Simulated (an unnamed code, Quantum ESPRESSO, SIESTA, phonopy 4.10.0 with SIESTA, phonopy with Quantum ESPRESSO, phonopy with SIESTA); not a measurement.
# SbP (Pm-3m): converging finite-displacement phonons, part 3 of 3

Wanted: convergence of finite-displacement phonons of SbP (Pm-3m).

Quantum ESPRESSO 7.5; DFT LDA, plane waves, GBRV ultrasoft pseudopotentials (first level; the others are named where they enter).

So far, highest optical zone-centre mode (no LO-TO term) (cm⁻¹): step 5 (from forces to phonons, Quantum ESPRESSO LDA (own cell)) -63.6; step 10 (force constants by phonopy, shift 0.001 Å) 177; step 13 (from forces to phonons, shift 0.005 Å) 177; step 16 (from forces to phonons, shift 0.05 Å) 177; step 19 (from forces to phonons, shift 0.1 Å) 178.

The structure was built from a prototype and need not be the compound's stable phase.

### Step 21. Forces on displaced atoms, shift 0.2 Å

Level of this step: DFT LDA, numerical atomic orbitals (DZ), PseudoDojo norm-conserving pseudopotentials converted to PSML (SIESTA).

The input, forces.py:

```python
import os
import numpy as np
from ase.io import read, write
from ase.units import Rydberg
from ase.calculators.siesta import Siesta
from ase.calculators.siesta.parameters import Species
from glob import glob

def calculator(label):
    return Siesta(label='siesta', directory=label, command='mpirun -n 4 siesta < PREFIX.fdf > PREFIX.out', xc='PW92', basis_set='DZ',
                  energy_shift=0.005 * Rydberg, mesh_cutoff=800 * Rydberg, spin='non-polarized', pseudo_path=os.path.abspath('pseudo'), symlink_pseudos=True,
                  species=[Species(symbol=e, basis_set='DZ', pseudopotential=e + '.psml') for e in ['Sb', 'P']],
                  fdf_arguments={'kgrid.MonkhorstPack': ['12 0 0 0.0', '0 12 0 0.0', '0 0 12 0.0'], 'SCF.DM.Tolerance': 1e-6, 'MaxSCFIterations': 200, 'SCF.MustConverge': True,
                                 'ElectronicTemperature': '0.1 eV', 'SCF.Mixer.Weight': 0.2, 'SCF.Mixer.History': 8, 'Diag.ParallelOverK': True,
                                 'Grid.CellSampling': ['0.5 0.5 0.0', '0.5 0.0 0.5', '0.0 0.5 0.5']})

forces = []
for name in sorted(glob('POSCAR-*')):
    atoms = read(name, format='vasp')
    atoms.calc = calculator(name.replace('POSCAR', 'disp'))
    forces.append(atoms.get_forces())
    print(name, 'energy', round(atoms.get_potential_energy(), 6), 'eV  largest force', round(float(abs(forces[-1]).max()), 5), 'eV/A', flush=True)
np.save('forces.npy', np.array(forces))
```

The input, POSCAR:

```
Sb P 
 1.0000000000000000
     3.3946070999999995    0.0000000000000000    0.0000000000000000
     0.0000000000000000    3.3946070999999995    0.0000000000000000
     0.0000000000000000    0.0000000000000000    3.3946070999999995
 Sb  P  
   1   1
Direct
  0.0000000000000000  0.0000000000000000  0.0000000000000000
  0.5000000000000000  0.5000000000000000  0.5000000000000000
```

The input, displace.py:

```python
import phonopy
from phonopy.interface.calculator import read_crystal_structure, write_supercells_with_displacements

cell, info = read_crystal_structure('POSCAR', interface_mode='vasp')
ph = phonopy.Phonopy(cell, supercell_matrix=[1, 1, 1], primitive_matrix='P')
ph.generate_displacements(distance=0.2)
write_supercells_with_displacements('vasp', ph.supercell, ph.supercells_with_displacements)
ph.save('phonopy_disp.yaml')
print(len(ph.supercells_with_displacements), 'displaced supercells of', len(ph.supercell), 'atoms')
```

On the command line:

```
$ python displace.py
$ python forces.py
```

The program printed:

```text
POSCAR-001 energy -2656.101228 eV  largest force 0.5714 eV/A
POSCAR-002 energy -2656.101227 eV  largest force 0.57123 eV/A
```

The largest force component is 0.57 eV/Å.

### Step 22. From forces to phonons, shift 0.2 Å

The input, phonons.py:

```python
import numpy as np
import phonopy

ph = phonopy.load('phonopy_disp.yaml', produce_fc=False, is_nac=False)
f = np.load('forces.npy')
ph.forces = f - f.mean(axis=1, keepdims=True)
ph.produce_force_constants()
ph.symmetrize_force_constants()
ph.run_qpoints([[0, 0, 0]])
print('THz', np.round(ph.qpoints.frequencies[0], 3))
ph.set_irreps([0, 0, 0], degeneracy_tolerance=0.05)
ph.show_irreps()
```

On the command line:

```
$ python phonons.py
```

The program printed:

```text
THz [0.    0.    0.    5.316 5.316 5.316]

-------------------------------
  Irreducible representations
-------------------------------
q-point: [0. 0. 0.]
Point group: m-3m
Point group at q-point: m-3m

Original rotation matrices:

     1         2         3         4         5         6
 --------  --------  --------  --------  --------  --------
  1  0  0  -1  0  0   0 -1  0   0  1  0  -1  0  0   1  0  0
  0  1  0   0 -1  0   1  0  0  -1  0  0   0 -1  0   0  1  0
  0  0  1   0  0 -1   0  0  1   0  0 -1   0  0  1   0  0 -1

     7         8         9        10        11        12
 --------  --------  --------  --------  --------  --------
[...]
13        14        15        16        17        18
 --------  --------  --------  --------  --------  --------
[...]
37        38        39        40        41        42
[...]
43        44        45        46        47        48
[...]
Transformation matrix:

 1.000  0.000  0.000
 0.000  1.000  0.000
 0.000  0.000  1.000

Rotation matrices after transformation matrix:

[...]
C4        S4       C4^2       sgh       C2        sgd
[...]
C4^2       sgh       C2        sgd       C3        S6
[...]
C2        sgd       C3        S6        C4        S4
[...]
C3        S6        C2        sgd       C3        S6
[...]
C4        S4        C3        S6        C4        S4
[...]
C3        S6        C2        sgd       C3        S6
 --------  --------  --------  --------  --------  --------
[...]
C2        sgd       C3        S6        C4        S4
 --------  --------  --------  --------  --------  --------
[...]
0  0 -1   0  0  1   0  0 -1   0  0  1   0  0 -1   0  0  1
  0 -1  0   0  1  0  -1  0  0   1  0  0   0  1  0   0 -1  0

Character table:

  1 (  -0.000): T1u
    ( 3,   0.0) ( 3, 180.0) ( 1,   0.0) ( 1, 180.0) ( 1, 180.0) ( 1,   0.0)
    ( 1,   0.0) ( 1, 180.0) ( 1, 180.0) ( 1,   0.0) ( 1, 180.0) ( 1,   0.0)
    ( 1, 180.0) ( 1,   0.0) ( 1, 180.0) ( 1,   0.0) ( 0,   0.0) ( 0,   0.0)
[...]
4 (   5.316): T1u
[...]
( 0,   0.0) ( 0,   0.0) ( 1, 180.0) ( 1,   0.0) ( 0,   0.0) ( 0,   0.0)
    ( 1, 180.0) ( 1,   0.0) ( 0,   0.0) ( 0,   0.0) ( 1,   0.0) ( 1, 180.0)
```

The highest optical mode goes from 64i cm⁻¹ in the first run to 177 cm⁻¹ in the same cell. The imaginary modes of the first level are gone.

### Step 23. Side by side: Quantum ESPRESSO LDA GBRV ultrasoft 40 (own cell) and SIESTA LDA DZ, shift 0.2 A

Worked out from the results:

| Quantity | Value |
| --- | --- |
| root-mean-square difference | 240.9 cm⁻¹ |
| largest difference | 240.9 cm⁻¹ |

Optical modes, paired by symmetry label. Frequencies side by side, by row:

| q (reciprocal lattice) | mode | Quantum ESPRESSO LDA GBRV ultrasoft 40 (own cell) (cm⁻¹) | SIESTA LDA DZ, shift 0.2 A (cm⁻¹) |
| --- | --- | --- | --- |
| 0 0 0 | 1 | -63.59 | 177.3 |
| 0 0 0 | 2 | -63.59 | 177.3 |
| 0 0 0 | 3 | -63.59 | 177.3 |

The largest difference on the solved modes is 240.9 cm⁻¹, 379 % of the first level's largest frequency in size, on a mode that goes from 64i to 177 cm⁻¹.

### Step 24. All levels side by side

Results are set side by side.

Optical modes at the zone centre, no LO-TO term. Levels:

| level | volume (Å³/atom) | highest (cm⁻¹) | median (cm⁻¹) | lowest optical (cm⁻¹) | imaginary modes |
| --- | --- | --- | --- | --- | --- |
| Quantum ESPRESSO LDA GBRV ultrasoft 40 (own cell) | 19.56 | -63.6 | -63.6 | -63.6 | 3 |
| SIESTA LDA DZ, shift 0.02 A | 19.56 | 176.5 | 176.5 | 176.5 | 0 |
| SIESTA LDA DZ, shift 0.001 A | 19.56 | 176.6 | 176.6 | 176.6 | 0 |
| SIESTA LDA DZ, shift 0.005 A | 19.56 | 176.8 | 176.8 | 176.8 | 0 |
| SIESTA LDA DZ, shift 0.05 A | 19.56 | 177.2 | 177.2 | 177.2 | 0 |
| SIESTA LDA DZ, shift 0.1 A | 19.56 | 178.2 | 178.2 | 178.2 | 0 |
| SIESTA LDA DZ, shift 0.2 A | 19.56 | 177.3 | 177.3 | 177.3 | 0 |

The highest mode spans -63.6 to 178.2 cm⁻¹ over the rows.

### Step 25. Summary of results

```yaml
space_group_after_relaxation: Pm-3m
highest_and_lowest_optical_mode_quantum_espresso_lda_gbrv_ultrasoft_40_own_cell: -64 and -64 cm⁻¹
highest_and_lowest_optical_mode_siesta_lda_dz_shift_0p02_a: 176 and 176 cm⁻¹
highest_and_lowest_optical_mode_siesta_lda_dz_shift_0p001_a: 177 and 177 cm⁻¹
highest_and_lowest_optical_mode_siesta_lda_dz_shift_0p005_a: 177 and 177 cm⁻¹
highest_and_lowest_optical_mode_siesta_lda_dz_shift_0p05_a: 177 and 177 cm⁻¹
highest_and_lowest_optical_mode_siesta_lda_dz_shift_0p1_a: 178 and 178 cm⁻¹
highest_and_lowest_optical_mode_siesta_lda_dz_shift_0p2_a: 177 and 177 cm⁻¹
highest_optical_zone_centre_mode_no_lo_to_term_first_level: -63.6 cm⁻¹
```

In words: Beside shift 0.02 A, shift 0.001 A, shift 0.005 A, shift 0.05 A and shift 0.2 A hold all modes within the tolerance of 1 cm⁻¹, while shift 0.1 A moves one by 1.7 cm⁻¹. Against the plane-wave reference shift 0.02 A misses by 378 % of its largest frequency in size (root mean square), an offset that the series doesn't resolve (program, basis, potentials). With Quantum ESPRESSO LDA the optical modes of SbP at the zone centre lie at 64i cm⁻¹, so the structure is a saddle point at this level. Only Quantum ESPRESSO LDA GBRV ultrasoft 40 (own cell) has imaginary modes at the zone centre. All members share one cell. Only the limit of small shifts gives harmonic frequencies; anharmonic terms grow as the square of the shift, soonest in soft modes. Linewidths and thermal expansion are left out. Spin-orbit coupling is left out, which can matter for the heavy elements here. The functional closes or nearly closes the gap here, so the crystal was run with smearing as for a metal, whatever it is in nature. The unnamed code's run uses PAW files made for PBE under another functional. The structure is a hypothetical one, built on a prototype. The electrons are smeared by 0.1 eV in the forces, which acts like an electron temperature; in a metal or semimetal, modes can move by several per cent with it and with the k mesh.

[Host names and launcher messages were left out of these logs when they were recorded.]

[Logs are printed without paths, hosts, clocks, repeated set-up lines and the standing remarks that a program may print on its own settings, such as how far it seeks lower states.]

[Hosts, paths, dates, database ids (printed as entryN), source tags and the programs' standing remarks are cut or masked in the printed files.]
